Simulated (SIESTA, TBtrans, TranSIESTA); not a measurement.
# Sb chain with a C atom bridging one bond: electron transport, part 3 of 3

How does Sb chain with a C atom bridging one bond carry current as the voltage rises? The current runs along the third cell vector; the first and last atoms are layers of the leads.

SIESTA 5.4.2, TranSIESTA 5.4.2 and TBtrans 5.4.2; PBEsol, numerical atomic orbitals (SZP), PseudoDojo norm-conserving files converted to PSML; Green functions with half-infinite leads (the session's first sound run).

So far, transmission at the Fermi level: step 4 (T(E) at 0 V, case first run) 1.78; step 6 (bias 0.1 V) 1.78; step 8 (bias 0.2 V) 1.78; step 10 (bias 0.4 V) 1.77; step 13 (bias 0.7 V) 1.76.

### 16. The junction at zero bias: eta = 1e-05

This step: PBEsol, numerical atomic orbitals (SZP), PseudoDojo norm-conserving files converted to PSML; open system by non-equilibrium Green functions (TranSIESTA 5.4.2).

Changed here: eta 1.00e-5 eV. The broadening keeps the self-energies finite; too much of it smears T(E).

DEV.fdf reads:

```
SystemLabel DEV
NumberOfAtoms 11
NumberOfSpecies 2
%block ChemicalSpeciesLabel
  1 51 Sb
  2 6 C
%endblock ChemicalSpeciesLabel
LatticeConstant 1.0 Ang
%block LatticeVectors
  9.000000 0.000000 0.000000
  0.000000 9.000000 0.000000
  0.000000 0.000000 27.700000
%endblock LatticeVectors
AtomicCoordinatesFormat Ang
%block AtomicCoordinatesAndAtomicSpecies
  4.500000 4.500000 1.375000 1
  4.500000 4.500000 4.125000 1
  4.500000 4.500000 6.875000 1
  4.500000 4.500000 9.625000 1
  4.500000 4.500000 12.375000 1
  5.805862 4.500000 13.850000 2
  4.500000 4.500000 15.325000 1
  4.500000 4.500000 18.075000 1
  4.500000 4.500000 20.825000 1
  4.500000 4.500000 23.575000 1
  4.500000 4.500000 26.325000 1
%endblock AtomicCoordinatesAndAtomicSpecies
XC.Functional GGA
XC.Authors PBEsol
PAO.BasisSize SZP
PAO.EnergyShift 0.01 Ry
PAO.SplitNorm 0.15
Mesh.Cutoff 250 Ry
ElectronicTemperature 300 K
Spin non-polarized
MaxSCFIterations 200
SCF.MustConverge true
SCF.DM.Tolerance 0.002
SCF.H.Tolerance 0.03 eV
TS.SCF.DM.Tolerance 0.0001
TS.SCF.H.Tolerance 2.205e-04 Ry
SCF.Mixer.Method Pulay
SCF.Mixer.Weight 0.1
SCF.Mixer.History 10
WriteMullikenPop 1
%block kgrid.MonkhorstPack
  1 0 0 0.0
  0 1 0 0.0
  0 0 6 0.0
%endblock kgrid.MonkhorstPack
%block TS.Elecs
  Left
  Right
%endblock TS.Elecs
%block TS.Elec.Left
  HS ELEC.TSHS
  DM-init bulk
  chemical-potential Left
  semi-inf-direction -A3
  electrode-position 1
  bulk true
  Eta 1e-05 eV
  Out-of-core true
  tbt.Out-of-core false
%endblock TS.Elec.Left
%block TS.Elec.Right
  HS ELEC.TSHS
  DM-init bulk
  chemical-potential Right
  semi-inf-direction +A3
  electrode-position end -1
  bulk true
  Eta 1e-05 eV
  Out-of-core true
  tbt.Out-of-core false
%endblock TS.Elec.Right
%block TS.ChemPots
  Left
  Right
%endblock TS.ChemPots
%block TS.ChemPot.Left
  mu V/2
  contour.eq
    begin
      C-Left
      T-Left
    end
%endblock TS.ChemPot.Left
%block TS.Contour.C-Left
  part circle
  from -50.0 eV + V/2 to -10 kT + V/2
  points 25
  method g-legendre
%endblock TS.Contour.C-Left
%block TS.Contour.T-Left
  part tail
  from prev to inf
  points 10
  method g-fermi
%endblock TS.Contour.T-Left
%block TS.ChemPot.Right
  mu -V/2
  contour.eq
    begin
      C-Right
      T-Right
    end
%endblock TS.ChemPot.Right
%block TS.Contour.C-Right
  part circle
  from -50.0 eV - V/2 to -10 kT - V/2
  points 25
  method g-legendre
%endblock TS.Contour.C-Right
%block TS.Contour.T-Right
  part tail
  from prev to inf
  points 10
  method g-fermi
%endblock TS.Contour.T-Right
TS.Elecs.Neglect.Principal true
TS.Contours.Eq.Pole 2.5 eV
%block TS.Contours.nEq
  neq
%endblock TS.Contours.nEq
%block TS.Contour.nEq.neq
  part line
  from -|V|/2 - 5 kT to |V|/2 + 5 kT
  delta 0.02 eV
  method mid-rule
%endblock TS.Contour.nEq.neq
SaveElectrostaticPotential true
DM.UseSaveDM true
SolutionMethod transiesta
TS.Voltage 0 eV
TS.SCF.dQ.Converge false
TS.Contours.nEq.Eta 0.005 eV
```

Run with:

```console
$ OMP_NUM_THREADS=1 mpirun -n 2 siesta DEV.fdf > main.v0.scf0.out
```

Elapsed: 24 s, on 2 MPI ranks of Arm Neoverse V2, shared host; peak memory 0.65 GiB.

Numbers from this step:

```
excess charge of the open region : -0.00231 e
```

The open region is not held to a fixed charge; it ends 0.0023 electron under neutrality, which is small. The largest force on an atom between the electrode layers and over 3 Å from them is 3.4 eV/Å, so this geometry lies far from its minimum at this level.

### 17. Transmission at zero bias: eta = 1e-05

This step: PBEsol, numerical atomic orbitals (SZP), PseudoDojo norm-conserving files converted to PSML; open system by non-equilibrium Green functions (TBtrans 5.4.2).

TBT.fdf reads:

```
TS.Voltage 0 eV
%block TBT.k
  1 0 0 0.0
  0 1 0 0.0
  0 0 1 0.0
%endblock TBT.k
%block TBT.Contour.line
  from -2.0125 eV to 2.0125 eV
  delta 0.025 eV
  method mid-rule
%endblock TBT.Contour.line
TBT.T.Bulk true
TBT.DOS.Gf true
TBT.T.Eig 3
TBT.Elecs.Eta 1e-05 eV
TBT.DOS.A true
TBT.Current.Orb true
%include DEV.fdf
```

Run with:

```console
$ OMP_NUM_THREADS=1 mpirun -n 2 tbtrans TBT.fdf > main.v0.tbt0.out
```

It took 1.6 s on 2 MPI ranks; peak memory 0.2 GiB.

This step gave:

```
transmission at the Fermi level : 1.777
open channels of the lead       : 3.000
thermopower                     : 1.641 μV/K
```

One spin. The transmission by energy, zero at the Fermi level:

energy (eV), transmission and a bar from the least value:
```
   -2.000       0.21 
   -1.900       0.28 #
   -1.800       0.37 ###
   -1.700       0.46 ####
   -1.600       0.69 ########
   -1.500       1.00 ##############
   -1.400       1.21 #################
   -1.300       1.38 ####################
   -1.200       1.52 #######################
   -1.100       1.64 #########################
   -1.000       1.73 ##########################
   -0.900       1.80 ############################
   -0.800       1.85 #############################
   -0.700       1.88 #############################
   -0.600       1.91 ##############################
   -0.525       1.91 ##############################
   -0.500       1.91 ##############################
   -0.400       1.91 ##############################
   -0.300       1.89 #############################
   -0.200       1.86 #############################
   -0.100       1.82 ############################
    0.000       1.78 ###########################
    0.100       1.74 ###########################
    0.200       1.71 ##########################
    0.300       1.70 ##########################
    0.400       1.70 ##########################
    0.500       1.71 ##########################
    0.600       1.73 ##########################
    0.700       1.75 ###########################
    0.800       1.77 ###########################
    0.900       1.80 ############################
    1.000       1.83 ############################
    1.100       1.85 #############################
    1.200       1.87 #############################
    1.300       1.89 #############################
    1.400       1.91 ##############################
    1.500       1.93 ##############################
    1.575       1.93 ##############################
    1.600       1.93 ##############################
    1.700       1.91 ##############################
    1.800       1.86 #############################
    1.900       1.67 #########################
    2.000       0.99 ##############
```

The conductance is 1.78 G0, within 0.5 % of that of the case first run. The largest eigenchannels at the Fermi level pass 0.93, 0.55 and 0.29. By hand: Mott's formula S = −(π²k²T/3e) d ln T/dE has the factor 7.33 µV/K × eV at 300 K; T(−0.05 eV) = 1.798 and T(+0.05 eV) = 1.757 give a slope of -0.228 per eV and S ≈ 1.67 µV/K, against 1.64 from the full integral.

### 18. Current against voltage, case eta 1.00e-5 eV

This step: PBEsol, numerical atomic orbitals (SZP), PseudoDojo norm-conserving files converted to PSML; open system by non-equilibrium Green functions (SIESTA post-processed).

Table of current through one cell, both spins by bias:

```
bias (V)  self-consistent (μA)  from the zero-bias transmission (μA)
  0.0000                     0                                     0
  0.1000                  13.8                                  13.8
  0.2000                  27.5                                  27.6
```

### 19. What came out

* conductance, first run: 1.78 G₀
* conductance, eta 1.00e-5 eV: 1.78 G₀
* current at 0.7 V, first run: 95.9 μA
* current at 0.2 V, eta 1.00e-5 eV: 27.5 μA

In words: The junction conducts 1.78 G0 at zero bias and carries 95.9 μA at 0.7 V. In the case first run the junction passes 59 % of what the lead's channels allow. At 0.7 V the self-consistent current is 0.99 times what the zero-bias transmission gives. The geometry stands as built, unrelaxed; at zero bias the first case bears forces up to 3.4 eV/Å on atoms away from the electrode layers. The leads are evenly spaced chains of single atoms, an idealisation: real ones can dimerise or buckle, and some carry moments. Of the session's 20 records, 5 are not shown: repeated electrode runs and relaxations, cycles of the same form as earlier ones, some side tests of settings, or summaries that rest on unsound runs.

[Logs are printed without paths, hosts, clocks, repeated set-up lines and the standing remarks that a program may print on its own settings, such as how far it seeks lower states.]

[Hosts, paths, dates, database ids (printed as entryN), source tags and the programs' standing remarks are cut or masked in the printed files.]
